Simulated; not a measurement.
# Simulated STM of Fe monolayer on Pt(111), started antiferromagnetic

Wanted: filled- and empty-state images of Fe monolayer on Pt(111), started antiferromagnetic.

Calculated with an electronic-structure code; plane-wave DFT, PBE, built-in PAW, in the first sound run; inputs show where later runs differ.

In doubt: warnings of the run leave room for a lower electronic state, so energies may not be the lowest and differences between runs may mislead.

### Step 1. Starting point

The cell holds 10 atoms: 8 Pt and 2 Fe. Its edges and angles: a = 5.544 Å, b = 2.772 Å, c = 26.013 Å, α = 90.0°, β = 90.0°, γ = 60.0°. Vacuum lies along c.

### Step 2. Relaxing the slab

The structure is relaxed first, because levels and dipoles at a surface follow the positions of the outer atoms.

Input file input.yaml:

```yaml
crystal:
  lattice:
    - [5.5437171645, 0.0, 0.0]
    - [1.3859292911, 2.4004999479, 0.0]
    - [0.0, 0.0, 26.012913167]
  atoms:
    - { symbol: Pt, position: [0.33333333, 0.66666667, 0.3267607878] }
    - { symbol: Pt, position: [0.83333333, 0.66666667, 0.3267607878] }
    - { symbol: Pt, position: [0.0, 0.0, 0.4137642326] }
    - { symbol: Pt, position: [0.5, 0.0, 0.4137642326] }
    - { symbol: Pt, position: [0.16666667, 0.33333333, 0.5007676775] }
    - { symbol: Pt, position: [0.66666667, 0.33333333, 0.5007676775] }
    - { symbol: Pt, position: [0.33333333, 0.66666667, 0.5877711223] }
    - { symbol: Pt, position: [0.83333333, 0.66666667, 0.5877711223] }
    - { symbol: Fe, position: [0.0, 0.0, 0.6732392122], spin: 3.0 }
    - { symbol: Fe, position: [0.5, 0.0, 0.6732392122], spin: -3.0 }
magnetization:
  spin_polarized: true
kpoints:
  mp_grid: { grid: [6, 11, 1] }
hamiltonian:
  xc: pbe
scf:
  occupations: { method: fermi_dirac, width: 0.1 }
  convergence: { dr2_threshold: 1.0e-08 }
efield:
  axis: 3
  dipole_correction: true
  ramp_position: 0.97
  ramp_width: 0.06
relax:
  f_tol: 0.015
  max_steps: 90
  constraints: [{ sites: [0, 1, 2, 3] }]
output:
  write_potential: true
  write_density: true
  volumetric_format: npy
```

Launch:

```sh
> dft run input.yaml --threads 4 --pin off --max-ram 12288MiB --backend cpu --events-out ev --progress --plain --runs-dir out
```

Numbers of over 12 decimals in the logs are rounded to 6 here.

The log of the run:

```text
Warning: crystal.symmetry: narrowed to the stabiliser of the k-point mesh — unitary ops 2 → 1; excluded 1 operation that carries a point of the 6×11×1 mesh (shift [0, 0, 0]) off the mesh (the run samples exactly the mesh kpoints.mp_grid names, as under crystal.symmetry.detect: false, and its converged state has the mesh's symmetry, not the crystal's; ε∞, the Born charges and the force constants of a linear response (`dielectric:` by the response, `phonons.method: dfpt`) are averaged over those of the crystal's operations that the state keeps within a tolerance, where `mesh_tensors`, `unaveraged_element` or `gamma_mean_max_change_ev_ang2` stands beside them; [rest of the remark cut]
Engine: dft, aarch64-unknown-linux-gnu
Pseudopotentials: kind: paw
Pseudopotential: Pt, paw, valence charge 18, recommended cutoff 420 eV (normal), Pt.paw
Pseudopotential: Fe, paw, valence charge 16, recommended cutoff 420 eV (normal), Fe.paw
Functional definition: PBE
  parameter kappa = 0.804
  parameter beta = 0.066725
  exchange = pbe_x(kappa = kappa, mu = beta*pi^2/3)
  correlation = pbe_c(beta = beta)
Crystal: 10 atoms, lattice volume = 346.172 Å³
Basis set: ecut = 420 eV, 6807 PW (Γ), exchange–correlation on 80×40×360 points (8 copies of the dense FFT grid, shifted against one another)
Bands: 110, of which v1, the nominal top of the filled ones, is band 88 counted from 1 (87 counted from 0)
Symmetry: 1 space group operations
k-points: 34 of 66 (time reversal used)
Non-local potential: Pt, projectors of the file, l = 0: 3, l = 1: 2, l = 2: 2, l = 3: 1
Non-local potential: Fe, projectors of the file, l = 0: 3, l = 1: 2, l = 2: 3, l = 3: 1
PAW form: soft (Blöchl's): semilocal exchange-correlation on the pseudo side does not see the compensation charge
PAW one-centre angular grid: Pt, 590 points (default); XC on 64 Gauss nodes
PAW one-centre angular grid: Fe, 590 points (default); XC on 64 Gauss nodes
Initial density: superposition of atomic densities (neutral atoms: chi_scale 0, normalization atom)
Starting moments: Σ|m| = 6 μB on 2 of 10 sites
Initial wavefunctions: pseudopotential atomic-orbital guess
Functional: x = pbe(κ = 0.804, μ = 0.219515), c = pbe(β = 0.066725)
SCF iter   1: F=—  HF=-109144.281215 eV  |F-HF|=—  |Δ(HF+E_count)|=         —  Δρ=3.52e-2 (↑3.52e-2 ↓3.52e-2)  dr2=7.15e1  dr2_m=1.02e-1  M=-0.000 μB ∫|m|=6.068 μB  β_m=0.30  ethr=3.10e-3  p=0.000 e·Å  D=1.29e-8 V/Å  ΔV_dip=-0.00 eV  dr2_dipole=1.68e1  V_vac-E_F(+/−)=4.77/4.77 eV  ⟨swp⟩=7.2  Hψ=30718  notcnv=0  defer=205
Mixer restart at iter 1: flushing history
efield: sawtooth ramp at fractional position 0.9700 (set: `efield.ramp_position`, or a place that a band, a saddle search or an elastic batch's reference lends), width 0.0600; the density the first Hamiltonian is built on has a dipole p = 0.000 e·Å; the dipole correction subtracts the counter field D = 1.29e-8 V/Å, which shifts the + side's vacuum level by -0.00 eV against the − side's; the planar-averaged density in the ramp window peaks in size at 1.3e-5 e/Å³
preconditioner: auto → LDOS  [metal: Δε(μ)=0.006 eV  Ē_g=7.205 eV  σ=0.100 eV  W_gap=0.02  n_scr=68 (ndim 8)  ℏωp=19.6 eV  f_vac=0.521  D(μ)=16.25/eV (n_scr^D=162)]
spin=Collinear: LDOS preconditioning applied to the charge; magnetization (m = ρ↑ − ρ↓) channel mixes plain (no charge-response kernel on spin).
SCF iter   2: F=—  HF=-109141.753941 eV  |F-HF|=—  |Δ(HF+E_count)|=    2.53e0  Δρ=1.98e-2 (↑1.98e-2 ↓1.98e-2)  dr2=2.24e1  dr2_m=8.97e-2  M=0.000 μB ∫|m|=6.244 μB  β_m=0.44  ethr=3.10e-3  p=0.014 e·Å  D=7.48e-3 V/Å  ΔV_dip=-0.19 eV  dr2_dipole=4.21e0  V_vac-E_F(+/−)=4.84/5.04 eV  ⟨swp⟩=2.0  Hψ=12802  notcnv=0  defer=380
density mixer auto → msr1: a metal under ldos (density of states about μ 2.60 of a free-electron gas's, 68 screened modes)
SCF iter   3: F=—  HF=-109141.747473 eV  |F-HF|=—  |Δ(HF+E_count)|=   6.47e-3  Δρ=6.12e-3 (↑6.12e-3 ↓6.12e-3)  dr2=8.22e-1  dr2_m=5.52e-2  M=-0.000 μB ∫|m|=6.550 μB  β_m=0.50  ethr=3.10e-3  p=0.041 e·Å  D=2.12e-2 V/Å  ΔV_dip=-0.55 eV  dr2_dipole=2.16e-1  V_vac-E_F(+/−)=4.89/5.44 eV  ⟨swp⟩=2.1  Hψ=11510  notcnv=0  defer=380
SCF iter   4: F=—  HF=-109141.876476 eV  |F-HF|=—  |Δ(HF+E_count)|=   1.29e-1  Δρ=3.70e-3 (↑3.70e-3 ↓3.70e-3)  dr2=3.53e-1  dr2_m=2.58e-2  M=-0.000 μB ∫|m|=6.626 μB  β_m=0.70  ethr=4.67e-4  p=0.049 e·Å  D=2.58e-2 V/Å  ΔV_dip=-0.67 eV  dr2_dipole=1.44e-1  V_vac-E_F(+/−)=4.83/5.50 eV  ⟨swp⟩=2.2  Hψ=10022  notcnv=0  defer=434
SCF iter   5: F=—  HF=-109141.932194 eV  |F-HF|=—  |Δ(HF+E_count)|=   5.57e-2  Δρ=1.58e-3 (↑1.58e-3 ↓1.57e-3)  dr2=6.70e-2  dr2_m=8.65e-4  M=-0.000 μB ∫|m|=6.723 μB  β_m=0.60  ethr=2.01e-4  p=0.074 e·Å  D=3.89e-2 V/Å  ΔV_dip=-1.01 eV  dr2_dipole=5.91e-3  V_vac-E_F(+/−)=4.64/5.66 eV  ⟨swp⟩=2.0  Hψ=11471  notcnv=0  defer=434
SCF iter   6: F=—  HF=-109141.923835 eV  |F-HF|=—  |Δ(HF+E_count)|=         —  Δρ=4.56e-4 (↑4.56e-4 ↓4.55e-4)  dr2=4.16e-3  dr2_m=1.88e-4  M=-0.000 μB ∫|m|=6.748 μB  β_m=0.60  ethr=3.81e-5  p=0.076 e·Å  D=3.99e-2 V/Å  ΔV_dip=-1.04 eV  dr2_dipole=6.46e-5  V_vac-E_F(+/−)=4.63/5.67 eV  ⟨swp⟩=2.0  Hψ=10911  notcnv=0  defer=434
SCF iter   7: F=—  HF=-109141.925368 eV  |F-HF|=—  |Δ(HF+E_count)|=   1.53e-3  Δρ=2.91e-4 (↑2.91e-4 ↓2.91e-4)  dr2=2.34e-3  dr2_m=7.59e-5  M=-0.000 μB ∫|m|=6.751 μB  β_m=0.73  ethr=2.36e-6  p=0.076 e·Å  D=3.99e-2 V/Å  ΔV_dip=-1.04 eV  dr2_dipole=1.21e-4  V_vac-E_F(+/−)=4.63/5.66 eV  ⟨swp⟩=2.2  Hψ=11247  notcnv=0  defer=434
SCF iter   8: F=—  HF=-109141.925945 eV  |F-HF|=—  |Δ(HF+E_count)|=   5.78e-4  Δρ=1.86e-4 (↑1.86e-4 ↓1.82e-4)  dr2=6.45e-4  dr2_m=6.07e-5  M=-0.000 μB ∫|m|=6.764 μB  β_m=0.58  ethr=1.33e-6  p=0.077 e·Å  D=4.01e-2 V/Å  ΔV_dip=-1.04 eV  dr2_dipole=3.50e-5  V_vac-E_F(+/−)=4.63/5.67 eV  ⟨swp⟩=2.5  Hψ=11702  notcnv=0  defer=434
SCF iter   9: F=—  HF=-109141.925917 eV  |F-HF|=—  |Δ(HF+E_count)|=   2.84e-5  Δρ=9.49e-5 (↑9.49e-5 ↓9.44e-5)  dr2=1.98e-4  dr2_m=1.72e-5  M=-0.000 μB ∫|m|=6.768 μB  β_m=0.67  ethr=3.67e-7  p=0.077 e·Å  D=4.01e-2 V/Å  ΔV_dip=-1.04 eV  dr2_dipole=4.72e-5  V_vac-E_F(+/−)=4.63/5.67 eV  ⟨swp⟩=2.0  Hψ=11175  notcnv=0  defer=434
SCF iter  10: F=—  HF=-109141.925945 eV  |F-HF|=—  |Δ(HF+E_count)|=   2.77e-5  Δρ=9.36e-5 (↑9.36e-5 ↓9.07e-5)  dr2=1.40e-4  dr2_m=2.03e-5  M=0.000 μB ∫|m|=6.767 μB  β_m=0.54  ethr=1.12e-7  p=0.077 e·Å  D=4.02e-2 V/Å  ΔV_dip=-1.05 eV  dr2_dipole=7.66e-5  V_vac-E_F(+/−)=4.62/5.67 eV  ⟨swp⟩=2.0  Hψ=10951  notcnv=0  defer=434
[...]
SCF iter   4: F=—  HF=-109142.199640 eV  |F-HF|=—  |Δ(HF+E_count)|=   6.03e-6  Δρ=2.91e-5 (↑2.91e-5 ↓2.90e-5)  dr2=4.82e-6  dr2_m=1.98e-6  M=0.000 μB ∫|m|=6.615 μB  β_m=0.63  ethr=2.54e-8  p=0.077 e·Å  D=4.00e-2 V/Å  ΔV_dip=-1.04 eV  dr2_dipole=6.69e-8  V_vac-E_F(+/−)=4.65/5.69 eV  ⟨swp⟩=2.1  Hψ=11491  notcnv=0  defer=444
SCF iter   5: F=—  HF=-109142.199642 eV  |F-HF|=—  |Δ(HF+E_count)|=   2.86e-6  Δρ=1.05e-5 (↑1.05e-5 ↓1.05e-5)  dr2=1.73e-6  dr2_m=1.77e-7  M=0.000 μB ∫|m|=6.615 μB  β_m=0.68  ethr=2.74e-9  p=0.077 e·Å  D=4.00e-2 V/Å  ΔV_dip=-1.04 eV  dr2_dipole=5.39e-7  V_vac-E_F(+/−)=4.65/5.69 eV  ⟨swp⟩=2.1  Hψ=13269  notcnv=0  defer=444
SCF iter   6: F=—  HF=-109142.199643 eV  |F-HF|=—  |Δ(HF+E_count)|=   4.82e-7  Δρ=5.92e-6 (↑5.92e-6 ↓5.91e-6)  dr2=3.65e-7  dr2_m=5.82e-8  M=0.000 μB ∫|m|=6.615 μB  β_m=0.75  ethr=9.84e-10  p=0.077 e·Å  D=4.00e-2 V/Å  ΔV_dip=-1.04 eV  dr2_dipole=6.59e-8  V_vac-E_F(+/−)=4.65/5.69 eV  ⟨swp⟩=2.0  Hψ=12887  notcnv=0  defer=444
SCF iter   7: F=—  HF=-109142.199643 eV  |F-HF|=—  |Δ(HF+E_count)|=   5.53e-8  Δρ=2.78e-6 (↑2.78e-6 ↓2.78e-6)  dr2=1.42e-7  dr2_m=1.36e-8  M=-0.000 μB ∫|m|=6.615 μB  β_m=0.82  ethr=2.07e-10  p=0.077 e·Å  D=4.01e-2 V/Å  ΔV_dip=-1.04 eV  dr2_dipole=3.63e-8  V_vac-E_F(+/−)=4.65/5.69 eV  ⟨swp⟩=2.2  Hψ=11886  notcnv=0  defer=444
SCF iter   8: F=—  HF=-109142.199643 eV  |F-HF|=—  |Δ(HF+E_count)|=   4.36e-8  Δρ=1.61e-6 (↑1.61e-6 ↓1.61e-6)  dr2=7.51e-8  dr2_m=1.17e-9  M=-0.000 μB ∫|m|=6.614 μB  β_m=0.65  ethr=8.06e-11  p=0.077 e·Å  D=4.01e-2 V/Å  ΔV_dip=-1.04 eV  dr2_dipole=5.15e-9  V_vac-E_F(+/−)=4.65/5.69 eV  ⟨swp⟩=2.6  Hψ=14602  notcnv=0  defer=444
SCF iter   9: F=—  HF=-109142.199643 eV  |F-HF|=—  |Δ(HF+E_count)|=   3.29e-9  Δρ=4.16e-7 (↑4.16e-7 ↓4.16e-7)  dr2=4.20e-9  dr2_m=2.58e-10  M=-0.000 μB ∫|m|=6.614 μB  β_m=0.66  ethr=4.26e-11  p=0.077 e·Å  D=4.01e-2 V/Å  ΔV_dip=-1.04 eV  dr2_dipole=2.63e-10  V_vac-E_F(+/−)=4.65/5.69 eV  ⟨swp⟩=2.3  Hψ=11784  notcnv=0  defer=444
SCF iter  10: F=-109142.199643 eV  HF=-109142.199643 eV  |F-HF|=8.44e-9  |Δ(HF+E_count)|=   2.88e-9  Δρ=4.62e-7 (↑4.36e-7 ↓4.62e-7)  dr2=6.35e-9  dr2_m=4.79e-10  M=0.000 μB ∫|m|=6.615 μB  ethr=2.39e-12  p=0.077 e·Å  D=4.01e-2 V/Å  ΔV_dip=-1.04 eV  dr2_dipole=3.11e-9  V_vac-E_F(+/−)=4.65/5.69 eV  ⟨swp⟩=6.3  Hψ=44130  notcnv=0
SCF 4 converged in 10 iterations: F = -109142.199643 eV  dr2 = 6.35e-9
relax step   4: F+E_penalty+E_count = -109142.19964293 eV  Δ(F+E_penalty+E_count) = -4.343e-4 eV  max|allowed force component| = 7.089e-3 eV/Å  Δτ_max = 0.0075 Å  (10 SCF iters, accepted)
NSCF: frozen V_eff on 34 k-points
the band table was solved once a step of the walk had ended and its energy, with any forces and stress, was formed, with the checks that follow a solve (38555 applications of the Hamiltonian). They found nothing against the state; the energy, forces and stress were not computed again (output.eigenvalues in the input reference)
WARN: The output density's exchange-correlation potential varies sharply where the density is thin. Do not read a vacuum level from v_tot or v_xc, or from such a field of the output density. On a cell that repeats whose density bears no net charge and no dipole along the vacuum's axis use v_es (v_loc + v_h of the components); under efield.dipole_correction with no amplitude use v_es + v_field, which holds any externa [...]
WARN: an SCF from ferromagnetic starting moments (0.00, 0.00, 0.00, 0.00, 0.00, 0.00, 0.00, 0.00, -3.00, -3.00 Bohr magnetons, atom by atom) was not made, by what the run has read of turns of its moments that order reads lower: the deck asks for what bars it, or types moments that do (magnetization.spin_polarized, in the input reference, names some of the keys), or the run goes by scf.lower_state_search: light, the default, which as a rule tries one only behind a close that has lost an order of both signs, or on which an open d or half-filled 4f shell of a PAW file has lost a moment that was set nearer to Hund's than to what is left; [rest of the remark cut]
SCF converged after 10 iterations
Magnetization: 0.0000 μB (88.0000 up, 88.0000 down)
Absolute magnetization: 6.6147 μB (∫|ρ↑−ρ↓|, with the PAW one-centre terms)
Spin contamination: 3.1287 ħ² per cell (⟨S²⟩ above its minimum at these occupations)
Per-site moments (μB) at R_I (Å): [(-0.0089919, 1.143392), (0.00899189, 1.143392), (0.011900, 1.143392), (-0.011900, 1.143392), (0.042218, 1.143392), (-0.042218, 1.143392), (-0.040965, 1.059994), (0.040965, 1.059994), (2.937715, 1.059994), (-2.937715, 1.059994)]
Free energy (F): -109142.199643 eV
Harris-Foulkes:  -109142.199643 eV  (|F-HF|=8.44e-9)
Internal energy: -109141.664761 eV  (E = F + TS)
E sigma→0 (E₀):  -109141.932202 eV
Entropy (-TS):   -0.534882 eV (-53.488 meV/atom)
Fermi energy:    6.437363 eV
Dipole field:    D = 0.040112 V/Å  (p = 0.076737 e·Å, saw-weighted, corrected)
Work function:   Φ+ = 4.6509 eV   Φ− = 5.6943 eV
Levels:          The Fermi level and band energies are counted from a zero that moves with the ramp; work functions are not
--- Per-component energies (eV) ---
  E_band       = -4266.947291
  E_kinetic    = 5785.128848
  E_local      = -316158.123170  (includes V_loc(G=0)·N_el)
  E_nonlocal   = 2047.588293
  E_hartree    = 154844.168665
  E_xc         = -2321.982982
  E_vxc        = -2715.239095  (∫ρ·V_xc dr)
  E_paw        = -78370.184368  (= ΣΔE_a)
  E_vpaw       = -2914.870419  (= ΣTr[D̂ρ^β])
  E_aug_tail   = 0.003254  (compensation charges beyond the density's cutoff)
  E_efield     = 0.001539  (sawtooth field / dipole correction)
  E_vefield    = 0.229799  (∫n·V_field dr)
  E_ewald      = 125031.735161
  E_smearing   = -0.534882  (= −TS)
  E_closure    = -0.000000  (closes the sum)
  Σ components = -109142.199643   (vs F -109142.199643, Δ=0.00e0)
--- Forces (eV/Å), atoms counted from 1 ---
  atom   1  Pt     0.00223054    -0.00374659    -0.53451456
  atom   2  Pt     0.00223054    -0.00374660    -0.53451458
  atom   3  Pt    -0.00002769     0.00263927     0.53657552
  atom   4  Pt    -0.00002770     0.00263928     0.53657550
  atom   5  Pt    -0.00113574     0.00026157    -0.00060551
  atom   6  Pt    -0.00113572     0.00026156    -0.00060551
  atom   7  Pt    -0.00708869     0.00417320     0.00241049
  atom   8  Pt    -0.00708886     0.00417329     0.00241037
  atom   9  Fe     0.00602407    -0.00332881    -0.00387655
  atom  10  Fe     0.00602403    -0.00332879    -0.00387651
  max |Σ_I F_I| component: 2.13e-5 eV/Å
--- Band table (eV; the first three rows and the last of 68) ---
  k-point 0 ↑: bands = [... 84 lower, 6.1837, 6.3054, 6.3326, 6.4756, 6.6218, 6.6620, 6.7563, 6.7896, ... 18 higher]
  k-point 1 ↑: bands = [... 84 lower, 5.9750, 6.0147, 6.1991, 6.2695, 6.3229, 6.4788, 6.6635, 6.8921, ... 18 higher]
  k-point 2 ↑: bands = [... 84 lower, 5.6351, 5.9684, 6.1647, 6.3105, 6.3825, 6.6336, 6.7041, 6.9586, ... 18 higher]
  k-point 33 ↓: bands = [... 84 lower, 6.4715, 6.5236, 6.5832, 6.6676, 6.9564, 7.2770, 7.6280, 7.7776, ... 18 higher]
--- Relaxed structure (4 steps of the walk, 4 accepted, 0 SCFs on fresh bases) ---
  F+E_penalty+E_count = -109142.19964293 eV   max|allowed force component| = 7.089e-3 eV/Å
  atoms:
    - { symbol: Pt, position: [0.33333333, 0.666667, 0.326761] }
    - { symbol: Pt, position: [0.833333, 0.666667, 0.326761] }
    - { symbol: Pt, position: [0.0, 0.0, 0.413764] }
    - { symbol: Pt, position: [0.5, 0, 0.413764] }
    - { symbol: Pt, position: [0.164812, 0.334565, 0.503558] }
    - { symbol: Pt, position: [0.664812, 0.334565, 0.503558] }
    - { symbol: Pt, position: [0.329600, 0.670540, 0.595299] }
    - { symbol: Pt, position: [0.829600, 0.670540, 0.595299] }
    - { symbol: Fe, position: [0.00542567, -0.00502996, 0.673904] }
    - { symbol: Fe, position: [0.505426, -0.00502996, 0.673904] }
```

Elapsed: 8.2 min, on 4 threads of Arm Neoverse V1, shared host; peak memory 2.2 GiB; 32 min of CPU time.

Step by step:

```tsv
step	energy less that of the first step (eV)	largest force component (eV/Å)
1	0.0000	1.4987
2	-0.2592	0.3042
3	-0.2733	0.0407
4	-0.2737	0.0071
```

The atoms that moved most (Å):

```tsv
atom	dx	dy	dz	length
Pt7	-0.015	0.009	0.196	0.197
Pt8	-0.015	0.009	0.196	0.197
Pt5	-0.009	0.003	0.073	0.073
Pt6	-0.009	0.003	0.073	0.073
Fe10	0.023	-0.012	0.017	0.031
Fe9	0.023	-0.012	0.017	0.031
```

This step gave:

```yaml
energy_at_zero_smearing: -109141.9322 eV
work_function_upper_face: 4.651 eV
work_function_lower_face: 5.694 eV
dipole_along_the_normal: 0.07674 e·Å
step_between_the_vacuum_levels: -1.043 eV
```

Site moment by atom:

```tsv
atom	site moment (μB)
Pt1	-0.01
Pt2	0.01
Pt3	0.01
Pt4	-0.01
Pt5	0.04
Pt6	-0.04
Pt7	-0.04
Pt8	0.04
Fe9	2.94
Fe10	-2.94
```

The relaxation took 4 steps and lowered the energy by 0.27 eV; the largest force on the free atoms ends at 0.0071 eV/Å.

The work function of the upper face is 4.65 eV.

(Part 1 of 5 ends here.)

[Logs are printed without paths, hosts, clocks, repeated set-up lines and the standing remarks that a program may print on its own settings, such as how far it seeks lower states.]

[Hosts, paths, dates, database ids (printed as entryN), source tags and the programs' standing remarks are cut or masked in the printed files.]
